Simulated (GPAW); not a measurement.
# Rh chain with a Se atom bridging one bond: current against bias, fitted and tested on a withheld row

System: Rh chain with a Se atom bridging one bond, 16 Rh and 1 Se in the cell. Cell as run: a = 9.000, b = 9.000, c = 37.000 Å, angles 90.0, 90.0, 90.0°, 17 atoms. From the study “Ballistic transport through a Rh chain with a Se atom bridging one bond, from relaxation to T(E)”.

Method: GPAW LCAO, PAW setups; relaxation of the junction within the symmetry of its start, lead ends held; GPAW LCAO, PAW setups; Landauer transmission from Green's functions with principal layers (ASE), zero bias (GPAW 26.7.0). Settings shared by all rows: DZP basis, PBE, grid spacing 0.2 Å, smearing width 0.1 eV, energies (-2, 2, 0.025) eV, broadening 0.0001 eV, 1×1×2 SCF mesh, 10 k-points along the leads, period 11.5 Å, temperature 300 K. The leads kept an estimated spacing and the cell its length, so the junction may be under some tension or compression. The geometry comes from the orbital basis, which tends to overbind, and kept the symmetry of the start, so a structure of lower symmetry may lie lower. The run had no spin polarisation, so a magnetic state, which chains and small molecules with open shells often have, wasn't tested. The currents use the zero-bias T(E) throughout, which holds only while the bias is small against the distance to the nearest feature.

Current through one cell, from the zero-bias transmission. not self-consistent under bias; the bias window is split evenly.

Computed values, one withheld:

```tsv
bias (V)	current (μA)
0.1	16.0
0.2	31.5
0.5	?
1	134.4
1.5	183.7
2	225.5
```

Q: Choose a law, fit it, and give the withheld current (bias = 0.5 V).

**Law.** With a transmission fixed at zero bias and a window split evenly, the current is odd in the bias: the first term is the conductance and the next ones follow the change of the transmission across the window. In symbols, I = c1 V + c3 V³ + c5 V⁵, with current in μA.

**Fit.** Least squares on 5 rows gives c1 = 149.984, c3 = -16.339 and c5 = 1.7605.

```tsv
bias (V)	computed	fit	computed − fit
0.1	16.0	14.98	1.02
0.2	31.5	29.87	1.63
1	134.4	135.41	-1.01
1.5	183.7	183.20	0.50
2	225.5	225.59	-0.09
```

In this fit the linear term is a conductance of 1.94 G₀ (G₀ = 77.48 μS).

**Prediction.** At bias = 0.5 V the law predicts 73.00 μA. The computed value is 73.4 μA, 0.40 above the prediction (0.5 % of it). The row lies between fitted rows, so this is an interpolation. The miss is smaller than the rms residual of the fit, 1.00.

Run time: 7.2 min on 1 thread of Arm Neoverse V1, shared host (GPAW, transmission, PBE, LCAO, Rh16Se, 17 atoms, k-mesh 1×1×2, basis dzp, transverse mesh 1×1).

[Logs are printed without paths, hosts, clocks, repeated set-up lines and the standing remarks that a program may print on its own settings, such as how far it seeks lower states.]

[Hosts, paths, dates, database ids (printed as entryN), source tags and the programs' standing remarks are cut or masked in the printed files.]
